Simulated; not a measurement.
# BaCS3 (built on the sites of a database entry of BaCO3): following an unstable mode, part 2 of 2

Which phase does BaCS3 (built on the sites of a database entry of BaCO3) fall into along its unstable mode, and how much energy does it gain?

DFT PBEsol, scalar-relativistic, plane waves, PAW.

So far, highest frequency on the path or at a solved wavevector (cm⁻¹): step 2 (phonons on a q mesh) 943. Also lowest frequency on the path (cm⁻¹): step 2 -54.9.

The structure was built from a prototype and need not be the compound's stable phase.

## Step 5: Energy along the mode, all amplitudes (two of the runs are shown above)

An imaginary frequency means negative curvature, so the energy should fall and then rise again as anharmonic terms take over.

This step gave:

```
depth at the lowest point sampled  : 4.046 meV/atom
largest atomic shift at that point : 0.32 Å
```

The energy from the parent by largest atomic shift:

| largest atomic shift (Å) | energy from the parent (meV/atom) |
| --- | --- |
| 0.000 | 0 |
| 0.040 | -0.184 |
| 0.080 | -0.713 |
| 0.140 | -1.98 |
| 0.220 | -3.83 |
| 0.320 | -4.05 |
| 0.450 | 6.04 |

Displacement at unit largest shift by atom:

| atom | x (Å) | y (Å) | z (Å) | size |
| --- | --- | --- | --- | --- |
| Ba1 | -0.213 | 0.369 | 0.000 | 0.426 |
| Ba2 | 0.213 | -0.369 | 0.000 | 0.426 |
| C3 | 0.324 | -0.562 | 0.000 | 0.649 |
| C4 | -0.324 | 0.562 | 0.000 | 0.649 |
| S5 | 0.296 | -0.512 | 0.000 | 0.591 |
| S6 | -0.296 | 0.512 | 0.000 | 0.591 |
| S7 | 0.353 | -0.545 | 0.760 | 1.000 |
| S8 | -0.353 | 0.545 | -0.760 | 1.000 |
| S9 | 0.296 | -0.578 | -0.760 | 1.000 |
| S10 | -0.296 | 0.578 | 0.760 | 1.000 |

The lowest of the steps tried is at 0.32 Å, 4.05 meV/atom below the parent; the bottom of the well need not coincide with a step.

## Step 6: Relaxation from the frozen mode

Starting from the lowest point found, all atoms and the cell are let go, so that strain and other modes of the same symmetry can join in.

Input file input.yaml:

```yaml
crystal:
  lattice:
    - [6.4782006351, 0.0, 0.0]
    - [3.2391003176, 5.6102863208, 0.0]
    - [0.0, 3.7401908806, 6.0941768097]
  atoms:
    - { symbol: Ba, position: [0.0318092463, 0.9153330465, 0.1585731216] }
    - { symbol: Ba, position: [0.5739061681, 0.8732361247, 0.6585731216] }
    - { symbol: C, position: [0.2577469431, 0.5165567192, 0.6770890132] }
    - { symbol: C, position: [0.6936457324, 0.5806579299, 0.1770890132] }
    - { symbol: S, position: [0.0985247198, 0.374682438, 0.665446445] }
    - { symbol: S, position: [0.5401288829, 0.4330782748, 0.165446445] }
    - { symbol: S, position: [0.5730877811, 0.3461698849, 0.7053745308] }
    - { symbol: S, position: [-0.0195020967, 0.4615908279, 0.1255183592] }
    - { symbol: S, position: [0.0871091871, 0.8549795441, 0.6255183592] }
    - { symbol: S, position: [0.5515444156, 0.8677132503, 0.2053745308] }
kpoints:
  mp_grid: { grid: [6, 6, 6] }
hamiltonian:
  xc: pbesol
scf:
  occupations: { method: fixed }
output:
  forces: true
  stress: true
  eigenvalues: true
relax:
  adjacent_minimum: "off"
  f_tol: 0.002
  max_steps: 120
  cell: { stress_tol: 0.03 }
```

The run is started by

```sh
$ dft run input.yaml --threads 8 --pin off --max-ram 14336MiB --backend cpu --events-out ev --progress --plain --runs-dir out
```

Numbers of over 12 decimals in the logs are rounded to 6 here.

The log of the run:

```text
[...]
Crystal: 10 atoms, lattice volume = 221.490 Å³
Basis set: ecut = 420 eV, 4323 PW (Γ), exchange–correlation on 90×90×96 points (8 copies of the dense FFT grid, shifted against one another)
Bands: 42, of which v1, the nominal top of the filled ones, is band 32 counted from 1 (31 counted from 0)
Symmetry: 2 space group operations
[...]
k-points: 68 of 216 (time reversal used)
[...]
SCF iter   1: F=—  HF=-17535.551856 eV  |F-HF|=—  |Δ(HF+E_count)|=         —  Δρ=4.98e-3  dr2=7.90e-2  ethr=1.77e-3  ⟨swp⟩=4.6  Hψ=11266  notcnv=0  defer=532
[...]
SCF iter   8: F=-17535.530308 eV  HF=-17535.530308 eV  |F-HF|=2.46e-9  |Δ(HF+E_count)|=   1.14e-8  Δρ=1.84e-6  dr2=1.09e-8  ethr=1.56e-10  ⟨swp⟩=4.9  Hψ=9647  notcnv=0
SCF 1 converged in 8 iterations: F = -17535.530308 eV  dr2 = 1.09e-8
[...]
relax step   1: F+E_penalty+E_count = -17535.53030786 eV  Δ(F+E_penalty+E_count) = +0.000e0 eV  max|allowed force component| = 4.135e-1 eV/Å  Δτ_max = 0.0000 Å  P = -0.366 GPa  Ω = 221.490 Å³  (8 SCF iters, dr2 threshold 1.00e-7 eV, accepted)
Crystal: 10 atoms, lattice volume = 226.107 Å³
Basis set: ecut = 420 eV, 4413 PW (Γ), exchange–correlation on 90×90×96 points (8 copies of the dense FFT grid, shifted against one another)
[...]
iter 1 solved again at ethr=4.10e-4 eV; its pass at ethr=3.10e-3 eV (dr2=2.62e-1 eV) is discarded
[...]
SCF iter   7: F=-17535.567625 eV  HF=-17535.567625 eV  |F-HF|=2.47e-7  |Δ(HF+E_count)|=   4.76e-7  Δρ=1.05e-5  dr2=2.89e-7  ethr=1.56e-9  ⟨swp⟩=15.4  Hψ=20746  notcnv=0
SCF 2 converged in 7 iterations: F = -17535.567625 eV  dr2 = 2.89e-7
relax step   2: F+E_penalty+E_count = -17535.56762517 eV  Δ(F+E_penalty+E_count) = -3.732e-2 eV  max|allowed force component| = 3.396e-1 eV/Å  Δτ_max = 0.1341 Å  P = -0.603 GPa  Ω = 226.107 Å³  energy of the carried Pulay correction = -1.460e-3 eV  (7 SCF iters, dr2 threshold 1.00e-6 eV, accepted)
Crystal: 10 atoms, lattice volume = 226.782 Å³
Basis set: ecut = 420 eV, 4437 PW (Γ), exchange–correlation on 90×90×96 points (8 copies of the dense FFT grid, shifted against one another)
[...]
SCF iter   6: F=-17535.584253 eV  HF=-17535.584253 eV  |F-HF|=1.27e-7  |Δ(HF+E_count)|=   1.13e-6  Δρ=1.28e-5  dr2=7.25e-7  ethr=1.56e-9  ⟨swp⟩=15.1  Hψ=21224  notcnv=0
SCF 3 converged in 6 iterations: F = -17535.584253 eV  dr2 = 7.25e-7
relax step   3: F+E_penalty+E_count = -17535.58425345 eV  Δ(F+E_penalty+E_count) = -1.663e-2 eV  max|allowed force component| = 3.729e-1 eV/Å  Δτ_max = 0.0659 Å  P = -0.400 GPa  Ω = 226.782 Å³  energy of the carried Pulay correction = -1.671e-3 eV  (6 SCF iters, dr2 threshold 1.00e-6 eV, accepted)
[... from here on, the SCF cycles and remarks between the steps are left out ...]
relax step   4: F+E_penalty+E_count = -17535.60140459 eV  Δ(F+E_penalty+E_count) = -1.715e-2 eV  max|allowed force component| = 2.235e-1 eV/Å  Δτ_max = 0.1055 Å  P = -0.471 GPa  Ω = 228.141 Å³  energy of the carried Pulay correction = -2.094e-3 eV  (6 SCF iters, dr2 threshold 1.00e-6 eV, accepted)
relax step   5: F+E_penalty+E_count = -17535.61421078 eV  Δ(F+E_penalty+E_count) = -1.281e-2 eV  max|allowed force component| = 1.325e-1 eV/Å  Δτ_max = 0.0384 Å  P = -0.246 GPa  Ω = 227.895 Å³  energy of the carried Pulay correction = -2.018e-3 eV  (6 SCF iters, dr2 threshold 1.00e-6 eV, accepted)
relax step   6: F+E_penalty+E_count = -17535.62034001 eV  Δ(F+E_penalty+E_count) = -6.129e-3 eV  max|allowed force component| = 1.063e-1 eV/Å  Δτ_max = 0.0234 Å  P = -0.101 GPa  Ω = 227.431 Å³  energy of the carried Pulay correction = -1.874e-3 eV  (5 SCF iters, dr2 threshold 1.00e-6 eV, accepted)
relax step   7: F+E_penalty+E_count = -17535.62913654 eV  Δ(F+E_penalty+E_count) = -8.797e-3 eV  max|allowed force component| = 6.700e-2 eV/Å  Δτ_max = 0.0171 Å  P = +0.012 GPa  Ω = 226.042 Å³  energy of the carried Pulay correction = -1.440e-3 eV  (6 SCF iters, dr2 threshold 7.06e-7 eV, accepted)
relax step   8: F+E_penalty+E_count = -17535.63447330 eV  Δ(F+E_penalty+E_count) = -5.337e-3 eV  max|allowed force component| = 2.750e-2 eV/Å  Δτ_max = 0.0262 Å  P = +0.100 GPa  Ω = 223.958 Å³  energy of the carried Pulay correction = -7.844e-4 eV  (6 SCF iters, dr2 threshold 2.81e-7 eV, accepted)
relax step   9: F+E_penalty+E_count = -17535.63488119 eV  Δ(F+E_penalty+E_count) = -4.079e-4 eV  max|allowed force component| = 2.784e-2 eV/Å  Δτ_max = 0.0057 Å  P = +0.039 GPa  Ω = 224.492 Å³  energy of the carried Pulay correction = -9.528e-4 eV  (6 SCF iters, dr2 threshold 5.48e-8 eV, accepted)
relax step  10: F+E_penalty+E_count = -17535.63495656 eV  Δ(F+E_penalty+E_count) = -7.537e-5 eV  max|allowed force component| = 6.303e-3 eV/Å  Δτ_max = 0.0080 Å  P = -0.016 GPa  Ω = 224.946 Å³  energy of the carried Pulay correction = -1.096e-3 eV  (6 SCF iters, dr2 threshold 4.84e-8 eV, accepted)
relax step  11: F+E_penalty+E_count = -17535.63502675 eV  Δ(F+E_penalty+E_count) = -7.019e-5 eV  max|allowed force component| = 1.631e-2 eV/Å  Δτ_max = 0.0061 Å  P = +0.019 GPa  Ω = 224.572 Å³  energy of the carried Pulay correction = -9.781e-4 eV  (7 SCF iters, dr2 threshold 2.48e-9 eV, rejected (line search))
relax step  12: F+E_penalty+E_count = -17535.63498713 eV  Δ(F+E_penalty+E_count) = -3.056e-5 eV  max|allowed force component| = 2.233e-2 eV/Å  Δτ_max = 0.0030 Å  P = -0.002 GPa  Ω = 224.788 Å³  energy of the carried Pulay correction = -1.046e-3 eV  (9 SCF iters, rejected (line search))
relax step  13: F+E_penalty+E_count = -17535.63502001 eV  Δ(F+E_penalty+E_count) = -6.345e-5 eV  max|allowed force component| = 2.395e-3 eV/Å  Δτ_max = 0.0015 Å  P = -0.004 GPa  Ω = 224.838 Å³  energy of the carried Pulay correction = -1.062e-3 eV  (8 SCF iters, accepted)
relax step  14: F+E_penalty+E_count = -17535.63504900 eV  Δ(F+E_penalty+E_count) = -2.899e-5 eV  max|allowed force component| = 1.112e-3 eV/Å  Δτ_max = 0.0021 Å  P = -0.001 GPa  Ω = 224.774 Å³  energy of the carried Pulay correction = -1.042e-3 eV  (7 SCF iters, dr2 threshold 3.59e-10 eV, accepted)
relax step  15: F+E_penalty+E_count = -17535.64034656 eV  Δ(F+E_penalty+E_count) = -5.298e-3 eV  max|allowed force component| = 1.425e-3 eV/Å  Δτ_max = 0.0000 Å  P = +0.028 GPa  Ω = 224.774 Å³  stress off target by 8.95e-2 GPa  SCF on the basis re-selected at this cell (its energy is not comparable with the rows above)  (6 SCF iters)
relax step  16: F+E_penalty+E_count = -17535.64056379 eV  Δ(F+E_penalty+E_count) = -2.172e-4 eV  max|allowed force component| = 1.833e-2 eV/Å  Δτ_max = 0.0052 Å  P = +0.023 GPa  Ω = 224.698 Å³  energy of the carried Pulay correction = +2.314e-5 eV  (6 SCF iters, dr2 threshold 2.00e-8 eV, accepted)
relax step  17: F+E_penalty+E_count = -17535.64058647 eV  Δ(F+E_penalty+E_count) = -2.267e-5 eV  max|allowed force component| = 2.942e-3 eV/Å  Δτ_max = 0.0042 Å  P = +0.001 GPa  Ω = 224.958 Å³  energy of the carried Pulay correction = -5.749e-5 eV  (5 SCF iters, dr2 threshold 2.10e-8 eV, accepted)
relax step  18: F+E_penalty+E_count = -17535.64058115 eV  Δ(F+E_penalty+E_count) = +5.315e-6 eV  max|allowed force component| = 5.464e-3 eV/Å  Δτ_max = 0.0019 Å  P = +0.003 GPa  Ω = 224.951 Å³  energy of the carried Pulay correction = -5.371e-5 eV  (6 SCF iters, dr2 threshold 5.41e-10 eV, rejected (line search))
relax step  19: F+E_penalty+E_count = -17535.64058718 eV  Δ(F+E_penalty+E_count) = -7.089e-7 eV  max|allowed force component| = 5.954e-3 eV/Å  Δτ_max = 0.0010 Å  P = +0.002 GPa  Ω = 224.968 Å³  energy of the carried Pulay correction = -5.978e-5 eV  (7 SCF iters, accepted)
relax step  20: F+E_penalty+E_count = -17535.64056337 eV  Δ(F+E_penalty+E_count) = +2.381e-5 eV  max|allowed force component| = 5.709e-3 eV/Å  Δτ_max = 0.0014 Å  P = -0.003 GPa  Ω = 225.036 Å³  energy of the carried Pulay correction = -8.055e-5 eV  (6 SCF iters, dr2 threshold 2.22e-9 eV, rejected (line search))
relax step  21: F+E_penalty+E_count = -17535.64058563 eV  Δ(F+E_penalty+E_count) = +1.542e-6 eV  max|allowed force component| = 2.459e-4 eV/Å  Δτ_max = 0.0005 Å  P = +0.000 GPa  Ω = 224.990 Å³  energy of the carried Pulay correction = -6.667e-5 eV  (7 SCF iters, accepted)
[...]
SCF iter   1: F=—  HF=-17535.640758 eV  |F-HF|=—  |Δ(HF+E_count)|=         —  Δρ=7.84e-6  dr2=1.68e-8  ethr=8.70e-7  ⟨swp⟩=3.0  Hψ=17917  notcnv=0  defer=544
eigensolver tolerance schedule: the retry pair's looser diagonalisation over-reported the residual by 33213.06 of it (diagonalisation noise at an unbounded share of the residual, at the tolerance the schedule requests for it); recorded, not acted on — ethr = c·dr2/N_el stays at c = 1.0e-1
[...]
SCF iter   2: F=—  HF=-17535.640678 eV  |F-HF|=—  |Δ(HF+E_count)|=   8.04e-5  Δρ=4.14e-6  dr2=4.66e-9  ethr=2.62e-11  ⟨swp⟩=3.9  Hψ=7152  notcnv=0  defer=543
[...]
SCF iter   4: F=-17535.640678 eV  HF=-17535.640678 eV  |F-HF|=7.28e-12  |Δ(HF+E_count)|=   3.99e-9  Δρ=8.72e-8  dr2=2.15e-11  ethr=1.00e-12  ⟨swp⟩=15.3  Hψ=21130  notcnv=0
SCF 22 converged in 4 iterations: F = -17535.640678 eV  dr2 = 2.15e-11
relax step  22: F+E_penalty+E_count = -17535.64067790 eV  Δ(F+E_penalty+E_count) = -9.227e-5 eV  max|allowed force component| = 2.447e-4 eV/Å  Δτ_max = 0.0000 Å  P = +0.000 GPa  Ω = 224.990 Å³  stress off target by 3.06e-3 GPa  SCF on the basis re-selected at this cell (its energy is not comparable with the rows above)  (4 SCF iters)
[...]
SCF converged after 4 iterations
Free energy (F): -17535.640678 eV
[...]
Internal energy: -17535.640678 eV  (E = F + TS)
E sigma→0 (E₀):  -17535.640678 eV
Fermi energy:    6.141743 eV
[...]
--- Forces (eV/Å), atoms counted from 1 ---
  atom   1  Ba    -0.00003464    -0.00005432     0.00010359
  atom   2  Ba    -0.00006436    -0.00000284     0.00010359
  atom   3  C      0.00024464    -0.00000147    -0.00007819
  atom   4  C      0.00012104     0.00021260    -0.00007819
  atom   5  S      0.00003571    -0.00002532    -0.00002554
  atom   6  S     -0.00000407     0.00004359    -0.00002554
  atom   7  S     -0.00015695     0.00006399     0.00004156
  atom   8  S     -0.00002031    -0.00010198    -0.00004042
  atom   9  S     -0.00009847     0.00003340    -0.00004042
  atom  10  S     -0.00002306    -0.00016792     0.00004156
  max |Σ_I F_I| component: 2.00e-6 eV/Å
--- Stress (GPa, compression-positive) ---
       -0.000346      -0.000197       0.002025
       -0.000197      -0.000118       0.001169
        0.002025       0.001169       0.001501
  P = ⅓ Tr σ = 0.0003 GPa (0.003 kbar)
--- Band table (eV; the first three rows and the last of 68) ---
  k-point 0: bands = [... 28 lower, 5.3745, 5.7780, 5.8493, 6.1417, 7.5063, 8.4025, 9.0110, 9.1126, ... 6 higher]
  k-point 1: bands = [... 28 lower, 5.3346, 5.6594, 5.8823, 6.1340, 7.5818, 8.1917, 9.0661, 9.0912, ... 6 higher]
  k-point 2: bands = [... 28 lower, 5.2447, 5.4168, 5.9528, 6.0957, 7.7076, 7.9018, 9.0459, 9.1658, ... 6 higher]
  k-point 67: bands = [... 28 lower, 4.9258, 5.1943, 5.2354, 5.9037, 8.0600, 8.4828, 9.8381, 9.9039, ... 6 higher]
--- Relaxed structure (20 steps of the walk, 16 accepted, 2 SCFs on fresh bases) ---
  F+E_penalty+E_count = -17535.64067790 eV   max|allowed force component| = 2.447e-4 eV/Å   (the final SCF, on the basis selected at the relaxed cell)
  cell:  # Å, volume = 224.9902 Å³
    - [6.428282, -0.029798, 0.360298]
    - [3.188336, 5.581954, 0.360298]
    - [0.321736, 3.926922, 6.399153]
  atoms:
    - { symbol: Ba, position: [0.013614, 0.937343, 0.157030] }
    - { symbol: Ba, position: [0.594373, 0.856584, 0.657030] }
    - { symbol: C, position: [0.273776, 0.501187, 0.675831] }
    - { symbol: C, position: [0.677018, 0.597945, 0.175831] }
    - { symbol: S, position: [0.111545, 0.361982, 0.657882] }
    - { symbol: S, position: [0.519864, 0.453663, 0.157882] }
    - { symbol: S, position: [0.585834, 0.315474, 0.725451] }
    - { symbol: S, position: [-0.040293, 0.495538, 0.115808] }
    - { symbol: S, position: [0.111346, 0.843899, 0.615808] }
    - { symbol: S, position: [0.540924, 0.860383, 0.225451] }
```

Wall time 5.8 min (8 threads of Arm Neoverse N1, shared host); peak memory 1.1 GiB.

Relaxation path:

| step | energy less that of the first step (eV) | largest force component (eV/Å) | pressure (GPa) | volume (Å³) |
| --- | --- | --- | --- | --- |
| 1 | 0.0000 | 0.4135 | -0.37 | 221.49 |
| 2 | -0.0373 | 0.3396 | -0.60 | 226.11 |
| 3 | -0.0539 | 0.3729 | -0.40 | 226.78 |
| 4 | -0.0711 | 0.2235 | -0.47 | 228.14 |
| 5 | -0.0839 | 0.1325 | -0.25 | 227.89 |
| 6 | -0.0900 | 0.1063 | -0.10 | 227.43 |
| 7 | -0.0988 | 0.0670 | 0.01 | 226.04 |
| 8 | -0.1042 | 0.0275 | 0.10 | 223.96 |
| 9 | -0.1046 | 0.0278 | 0.04 | 224.49 |
| 10 | -0.1046 | 0.0063 | -0.02 | 224.95 |
| 11 | -0.1047 | 0.0163 | 0.02 | 224.57 |
| 12 | -0.1047 | 0.0223 | 0.00 | 224.79 |
| 13 | -0.1047 | 0.0024 | 0.00 | 224.84 |
| 14 | -0.1047 | 0.0011 | 0.00 | 224.77 |
| 15* | -0.1100 | 0.0014 | 0.03 | 224.77 |
| 16 | -0.1103 | 0.0183 | 0.02 | 224.70 |
| 17 | -0.1103 | 0.0029 | 0.00 | 224.96 |
| 18 | -0.1103 | 0.0055 | 0.00 | 224.95 |
| 19 | -0.1103 | 0.0060 | 0.00 | 224.97 |
| 20 | -0.1103 | 0.0057 | 0.00 | 225.04 |
| 21 | -0.1103 | 0.0002 | 0.00 | 224.99 |
| 22* | -0.1104 | 0.0002 | 0.00 | 224.99 |

Relaxation steps marked * repeat the geometry before them on a plane-wave basis chosen anew for their cell, so energy and pressure can jump there. Relaxation steps 11, 12, 18, 20 were tried and not accepted.

The run keeps the 2 symmetry operations that it works with, so distortions that break them were not tested.

| cell as run | before | after | change |
| --- | --- | --- | --- |
| a (Å) | 6.478 | 6.438 | -0.6 % |
| b (Å) | 6.478 | 6.438 | -0.6 % |
| c (Å) | 7.150 | 7.515 | +5.1 % |
| α (°) | 63.06 | 58.54 | -7.2 % |
| β (°) | 90.00 | 84.95 | -5.6 % |
| γ (°) | 60.00 | 60.43 | +0.7 % |
| volume (Å³/atom) | 22.15 | 22.50 | +1.6 % |

The atoms that moved most (Å, as changes of fractional coordinates times the final cell):

| atom | dx | dy | dz | length |
| --- | --- | --- | --- | --- |
| S9 | 0.117 | -0.101 | -0.057 | 0.165 |
| S8 | -0.029 | 0.152 | -0.057 | 0.165 |
| S10 | -0.085 | 0.038 | 0.122 | 0.154 |
| S7 | -0.009 | -0.093 | 0.122 | 0.154 |
| Ba2 | 0.078 | -0.100 | -0.008 | 0.127 |
| Ba1 | -0.047 | 0.117 | -0.008 | 0.127 |
| S6 | -0.067 | 0.086 | -0.048 | 0.119 |
| S5 | 0.041 | -0.101 | -0.048 | 0.119 |

The relaxed structure:

```
Ba C S
1.0
     6.42828   -0.02980    0.36030
     3.18834    5.58195    0.36030
     0.32174    3.92692    6.39915
Ba C S
2 2 6
Cartesian
  3.1266 5.8484 1.3475
  6.7633 7.3438 4.7272
  3.5753 5.4434 4.6040
  6.3151 4.0080 1.5845
  2.0828 4.6007 4.3805
  4.8391 3.1368 1.3611
  5.0051 4.5923 4.9670
  1.3582 3.2220 0.9051
  3.6045 7.1255 4.2848
  6.2929 5.6718 1.9476
```

This step gave:

```
pressure          : 3.46e-4 GPa
gap on the k-mesh : 1.365 eV
volume per atom   : 22.50 Å³
```

The distorted start has space group Cc; the relaxation ends in Cc.

## Step 7: Summary of results

* unstable mode of the parent: q = (-0.5, -0.5, -0.5), 55i cm⁻¹
* depth at the lowest point sampled: 4.05 meV/atom
* largest atomic shift at that point: 0.32 Å
* space group reached (within 0.01 Å): Cc
* energy gained over the parent (first relaxation, on the mesh of the frozen mode): 15.1 meV/atom
* volume per atom, phase reached: 22.5 Å³
* gap on the k-mesh, phase reached: 1.36 eV

Along this mode the structure falls into Cc, 15.1 meV/atom below the parent. At the parent's cell the well is 4.046 meV/atom deep on the steps tried, with its lowest point at a shift of 0.32 Å. Relaxing atoms and cell changes the gain by +11.04 meV/atom against the lowest step (energies at zero smearing). Most of the total comes from this relaxation. The modes of the phase reached were not computed on this path. Of the 3 patterns followed to their end from this parent, this one reaches the lowest energy. Each path keeps the symmetry of its pattern, so a lower phase may lie along a pattern not tried. The program warns that the interpolation holds no quadrupole term, so branches close to Γ can be off in this crystal. Spin-orbit coupling is left out, which can matter for the heavy elements here. The starting cell was built on a prototype and not taken from a measurement, so the phase need not exist.

[Logs are printed without paths, hosts, clocks, repeated set-up lines and the standing remarks that a program may print on its own settings, such as how far it seeks lower states.]

[Hosts, paths, dates, database ids (printed as entryN), source tags and the programs' standing remarks are cut or masked in the printed files.]
